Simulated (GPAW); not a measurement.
# diamond-type (Si)₁₋ₓ(Ge)ₓ at x = 1: the Ge K absorption edge

Aim: the Ge K edge in diamond-type (Si)₁₋ₓ(Ge)ₓ at x = 1, one member of a composition series.

Program: GPAW 26.7.0. Level of theory: X-ray absorption from dipole matrix elements to empty bands, plane-wave PAW PBE. Results are calculated unless marked as measured.

### Step 1. The starting structure

The structure is cubic, space group Fd-3m (No. 227). The conventional cell has a = 5.658 Å, b = 5.658 Å, c = 5.658 Å, α = 90.00°, β = 90.00°, γ = 90.00°. Nearest to Ge lie 4 Ge at 2.45 Å. 16-atom diamond-type cell, 16 of 16 Si sites taken by Ge at random, lattice constants typed for the ends and interpolated (Vegard).

Coordinates:

```xyz
16
Lattice="0.0000 5.6580 5.6580 5.6580 0.0000 5.6580 5.6580 5.6580 0.0000" Properties=species:S:1:pos:R:3 pbc="T T T"
Ge    0.0000    0.0000    0.0000
Ge    1.4145    1.4145    1.4145
Ge    2.8290    2.8290    0.0000
Ge    4.2435    4.2435    1.4145
Ge    2.8290    0.0000    2.8290
Ge    4.2435    1.4145    4.2435
Ge    5.6580    2.8290    2.8290
Ge    7.0725    4.2435    4.2435
Ge    0.0000    2.8290    2.8290
Ge    1.4145    4.2435    4.2435
Ge    2.8290    5.6580    2.8290
Ge    4.2435    7.0725    4.2435
Ge    2.8290    2.8290    5.6580
Ge    4.2435    4.2435    7.0725
Ge    5.6580    5.6580    5.6580
Ge    7.0725    7.0725    7.0725
```

### Step 2. Ground state of the crystal

The ground state comes first: it tells whether the system has a gap, which decides how the excited electron is treated.

File scf.py:

```python
import numpy as np
from ase import Atoms
from ase.parallel import parprint, paropen
from gpaw import GPAW, PW, FermiDirac, Mixer, MixerDif, setup_paths
from gpaw.test import gen
setup_paths.insert(0, '.')
gen('Ge', name='nch1s', xcname='PBE', corehole=(1, 0, 0), write_xml=True)
from gpaw.mpi import world
world.barrier()

atoms = Atoms('Ge16',
    cell=[[0, 5.658, 5.658],
     [5.658, 0, 5.658],
     [5.658, 5.658, 0]],
    scaled_positions=[[0, 0, 0],
     [0.125, 0.125, 0.125],
     [0, 0, 0.5],
     [0.125, 0.125, 0.625],
     [0, 0.5, 0],
     [0.125, 0.625, 0.125],
     [0, 0.5, 0.5],
     [0.125, 0.625, 0.625],
     [0.5, 0, 0],
     [0.625, 0.125, 0.125],
     [0.5, 0, 0.5],
     [0.625, 0.125, 0.625],
     [0.5, 0.5, 0],
     [0.625, 0.625, 0.125],
     [0.5, 0.5, 0.5],
     [0.625, 0.625, 0.625]],
    pbc=True)
atoms.calc = calc = GPAW(legacy_gpaw=True, mode=PW(400, force_complex_dtype=True), xc='PBE', setups={0: 'nch1s'},
    kpts={'size': (4, 4, 4), 'gamma': True}, occupations=FermiDirac(0.05),
    charge=0, mixer=Mixer(0.1, 5, 50), maxiter=150,
    convergence={'density': 0.0001, 'eigenstates': 1e-6}, txt='scf.txt')
energy = atoms.get_potential_energy() + calc.get_reference_energy()
ef = calc.get_fermi_level()
out = dict(energy=energy, fermi=ef, forces=atoms.get_forces().tolist())
parprint(f'all-electron energy {energy:.4f} eV, Fermi level {ef:.4f} eV')
ev = np.array([[calc.get_eigenvalues(k, s) for k in range(len(calc.get_ibz_k_points()))] for s in range(calc.get_number_of_spins())])
out['homo'], out['lumo'], out['counts'] = ev[ev < ef].max(), ev[ev > ef].min(), sorted(set((ev < ef).sum((0, 2)).tolist()))
out['filled'] = (ev[:, 0] < ef).sum(1).tolist()
import json
with paropen('out.json', 'w') as f:
    json.dump(out, f)
```

Run with:

```sh
OMP_NUM_THREADS=1 mpirun -n 4 gpaw python scf.py
```

Numbers of over 12 decimals in the logs are rounded to 6 here.

The log of the run:

```text
Input parameters:
  convergence: {density: 0.0001,
                eigenstates: 1e-06}
  kpts: {gamma: True,
         size: (4, 4, 4)}
  maxiter: 150
  mixer: {backend: pulay,
          beta: 0.1,
          method: separate,
          nmaxold: 5,
          weight: 50}
  mode: {ecut: 400.0,
         force_complex_dtype: True,
         name: pw}
  occupations: {fixmagmom: False,
                name: fermi-dirac,
                width: 0.05}
  setups: {0: nch1s}
  xc: PBE

Initialize ...

[... PAW data sets ...]

Reference energy: -913562.206427  # eV

Spin-paired calculation

[... convergence settings ...]
Symmetries present (total): 24
  [... symmetry matrices ...]

64 k-points: 4 x 4 x 4 Monkhorst-Pack grid + [1/8,1/8,1/8]
8 k-points in the irreducible part of the Brillouin zone
       k-points in crystal coordinates                weights
   0:     0.00000000    0.00000000    0.00000000          1/64
   1:     0.25000000    0.25000000    0.00000000          6/64
   2:     0.25000000    0.25000000    0.25000000          8/64
   3:     0.50000000    0.25000000   -0.25000000          6/64
   4:     0.50000000    0.25000000    0.25000000         12/64
   5:     0.50000000    0.50000000    0.00000000          3/64
   6:     0.50000000    0.50000000    0.25000000         24/64
   7:     0.50000000    0.50000000    0.50000000          4/64

Wave functions: Plane wave expansion
  Cutoff energy: 400.000 eV
  Number of coefficients (min, max): 6526, 6620
  Pulay-stress correction: 0.000000 eV/Ang^3 (de/decut=0.000000)
  Using FFTW library
  Wavefunction extrapolation:
    Improved wavefunction reuse through dual PAW basis

Occupation numbers: Fermi-Dirac:
  width: 0.0500  # eV

Eigensolver
   Davidson(niter=2)

Densities:
  Coarse grid: 40*40*40 grid
  Fine grid: 80*80*80 grid
  Total Charge: 0.000000

Density mixing:
  Method: separate
  Backend: pulay
  Linear mixing parameter: 0.1
  old densities: 5
  Width of damping distribution: 1.1
  Damping of long wavelength oscillations: 50

[... Hamiltonian set-up ...]
Number of atoms: 16
Number of atomic orbitals: 64
Number of bands in calculation: 43
Number of valence electrons: 64
Bands to converge: occupied

... initialized

Initializing position-dependent things.

Density initialized from atomic densities
Creating initial wave functions:
  43 bands from LCAO basis set

                             Ge

                    Ge   Ge
                      Ge
                Ge
             Ge            Ge
                  Ge
                  Ge
         Ge            Ge
                    Ge
              Ge
           Ge   Ge

       Ge

Atomic positions and initial magnetic moments

Positions:
   0 Ge     0.000000    0.000000    0.000000    ( 0.0000,  0.0000,  0.0000)
   1 Ge     1.414500    1.414500    1.414500    ( 0.0000,  0.0000,  0.0000)
   2 Ge     2.829000    2.829000    0.000000    ( 0.0000,  0.0000,  0.0000)
   3 Ge     4.243500    4.243500    1.414500    ( 0.0000,  0.0000,  0.0000)
   4 Ge     2.829000    0.000000    2.829000    ( 0.0000,  0.0000,  0.0000)
   5 Ge     4.243500    1.414500    4.243500    ( 0.0000,  0.0000,  0.0000)
   6 Ge     5.658000    2.829000    2.829000    ( 0.0000,  0.0000,  0.0000)
[...]
13 Ge     4.243500    4.243500    7.072500    ( 0.0000,  0.0000,  0.0000)
  14 Ge     5.658000    5.658000    5.658000    ( 0.0000,  0.0000,  0.0000)
  15 Ge     7.072500    7.072500    7.072500    ( 0.0000,  0.0000,  0.0000)

Unit cell:
           periodic     x           y           z      points  spacing
  1. axis:    yes    0.000000    5.658000    5.658000    40     0.1633
  2. axis:    yes    5.658000    0.000000    5.658000    40     0.1633
  3. axis:    yes    5.658000    5.658000    0.000000    40     0.1633

  Lengths:   8.001620   8.001620   8.001620
  Angles:   60.000000  60.000000  60.000000

Effective grid spacing dv^(1/3) = 0.1782

iter:   1   -72.163171
iter:   2   -72.136414   -2.36  -0.89
iter:   3   -72.071360   -1.94  -0.93
iter:   4   -71.992097   -3.32  -1.29
iter:   5   -71.999902   -4.02  -1.53
iter:   6   -71.918561   -3.03  -1.55
iter:   7   -71.918344   -4.83  -2.74
iter:   8   -71.918431c  -5.02  -2.86
iter:   9   -71.918292c  -6.09c -2.94
iter:  10   -71.918278c  -6.54c -3.47
iter:  11   -71.918279c  -7.62c -3.82
iter:  12   -71.918280c  -8.46c -4.14c

Converged after 12 iterations.

Dipole moment: (-25.654329, -25.654329, -25.654329) |e|*Ang

Energy contributions relative to reference atoms: (reference = -913562.206427)

Kinetic:       +209.459675
Potential:     -186.886369
External:        +0.000000
XC:             -94.537658
Entropy (-ST):   -0.005381
Local:           +0.048762
SIC:             +0.000000
--------------------------
Free energy:    -71.920970
Extrapolated:   -71.918280

Showing only first 2 kpts
 Kpt  Band  Eigenvalues  Occupancy
  0    30      5.97849    1.56802
  0    31      5.97849    1.56802
  0    32      6.06818    0.75293
  0    33      6.18045    0.12019

  1    30      5.10084    2.00000
  1    31      5.10084    2.00000
  1    32      6.55026    0.00008
  1    33      7.41379    0.00000

Fermi level: 6.04295

Gap: 0.090 eV
Transition (v -> c):
  (s=0, k=0, n=31, [0.00, 0.00, 0.00]) -> (s=0, k=0, n=32, [0.00, 0.00, 0.00])
No difference between direct/indirect transitions

Forces in eV/Ang:
  0 Ge    0.00000    0.00000    0.00000
  1 Ge    0.00011    0.00011    0.00011
  2 Ge   -0.00000    0.00000    0.00008
  3 Ge   -0.00011   -0.00011    0.00011
  4 Ge   -0.00000    0.00008   -0.00000
  5 Ge   -0.00011    0.00011   -0.00011
  6 Ge   -0.00008    0.00000    0.00000
[...]
13 Ge   -0.00003   -0.00003    0.00003
 14 Ge    0.00000   -0.00000   -0.00000
 15 Ge    0.00003    0.00003    0.00003
Scalar-relativistic atomic PBE calculation for Ge (Germanium, Z=32)
Core hole in 1s state (1s occupation: 2.0)
600 radial gridpoints.
|------------------------------------------------|
|------------------------------------------------|
[... the atom generator's iteration count ...]

Energy contributions:
-------------------------
Kinetic:    +2135.487921
XC:           -79.488075
Potential:  -4154.299381
-------------------------
Total:      -2098.299535

state      eigenvalue         ekin         rmax
-----------------------------------------------
1s^2.0 :  -402.578067   516.570767        0.031
2s^2.0 :   -50.392047    99.313451        0.176
2p^6.0 :   -44.053847    96.683337        0.141
3s^2.0 :    -6.189055    22.627798        0.542
3p^6.0 :    -4.249364    20.218859        0.543
3d^10.0:    -1.077204    14.952205        0.504
4s^2.0 :    -0.430924     2.451414        1.743
4p^2.0 :    -0.143178     1.312922        2.215
-----------------------------------------------
(units: Bohr and Hartree)

Generating PAW setup
Kinetic energy of the core from tauc = 2151.385551
Cutoffs:
rc(s)=1.900
rc(p)=1.900
rc(d)=1.900
rc(vbar)=1.710
rc(comp)=1.900
rc(nct)=1.900

Kinetic energy of the core states: 2127.959251
Charge: 0.0
Core electrons: 28.0
Valence electrons: 4.0
Pseudo-core charge: 2.332937
Shape function alpha=2.770
Pseudo-electron charge 6.567562
state    eigenvalue         norm
--------------------------------
4s(2) :    -0.430924     1.107261
*s    :     0.569076
4p(2) :    -0.143178     1.010051
*p    :     0.856822
*d    :     0.000000
--------------------------------

Diagonalizing with gridspacing h=0.050

state   all-electron     PAW
-------------------------------
4s:      -0.430924    -0.431199
4p:      -0.143178    -0.143361
*d:                    0.031896
*f:                    0.067241
-------------------------------
all-electron energy -913634.1247 eV, Fermi level 6.0430 eV
```

Elapsed: 17 s, on 4 MPI ranks of Arm Neoverse V2, shared host; peak memory 0.31 GiB.

The mesh shows a gap of only 0.09 eV, so the system is treated as a metal and the core electron is put at the Fermi level (neutral cell).

### Step 3. Cell without a hole, the energy reference

The photon energy needs a difference of total energies, so the cell and mesh of the coming hole run are first run without a hole.

scf.py, as its differences from that of step 2:

```diff
@@ -32,3 +32,3 @@
 atoms.calc = calc = GPAW(legacy_gpaw=True, mode=PW(400, force_complex_dtype=True), xc='PBE', setups={0: 'nch1s'},
-    kpts={'size': (4, 4, 4), 'gamma': True}, occupations=FermiDirac(0.05),
+    kpts={'size': (3, 3, 3), 'gamma': True}, occupations=FermiDirac(0.1),
     charge=0, mixer=Mixer(0.1, 5, 50), maxiter=150,
```

The log of the run:

```text
Input parameters:
  convergence: {density: 0.0001,
                eigenstates: 1e-06}
  kpts: {gamma: True,
         size: (3, 3, 3)}
  maxiter: 150
  mixer: {backend: pulay,
          beta: 0.1,
          method: separate,
          nmaxold: 5,
          weight: 50}
  mode: {ecut: 400.0,
         force_complex_dtype: True,
         name: pw}
  occupations: {fixmagmom: False,
                name: fermi-dirac,
[...]
4s(2) :    -0.430924     1.107261
*s    :     0.569076
4p(2) :    -0.143178     1.010051
*p    :     0.856822
*d    :     0.000000
--------------------------------

Diagonalizing with gridspacing h=0.050

state   all-electron     PAW
-------------------------------
4s:      -0.430924    -0.431199
4p:      -0.143178    -0.143361
*d:                    0.031896
*f:                    0.067241
-------------------------------
all-electron energy -913633.8526 eV, Fermi level 6.0268 eV
[key lines of the parts left out:]
Converged after 13 iterations.
Dipole moment: (-25.617881, -25.617881, -25.617881) |e|*Ang
Free energy:    -71.667955
Fermi level: 6.02678
```

Wall time 12 s (4 MPI ranks); peak memory 0.3 GiB; 47 s of CPU time.

Reference energy: -913633.853 eV with the cores included.

[end of part 1 of 2]

[Banner, clock and machine lines of the logs are left out without a mark of their own.]

[Logs are printed without paths, hosts, clocks, repeated set-up lines and the standing remarks that a program may print on its own settings, such as how far it seeks lower states.]

[Hosts, paths, dates, database ids (printed as entryN), source tags and the programs' standing remarks are cut or masked in the printed files.]

[Lists of maxima count a maximum above −3 eV only where it reaches 4 % of the highest in the window and stands out from its surroundings by 2 % of it (1.5 % where it reaches 55 %); shoulders and weaker maxima are passed over, and of the rest the first, up to two pre-edge ones and the few strongest are named.]
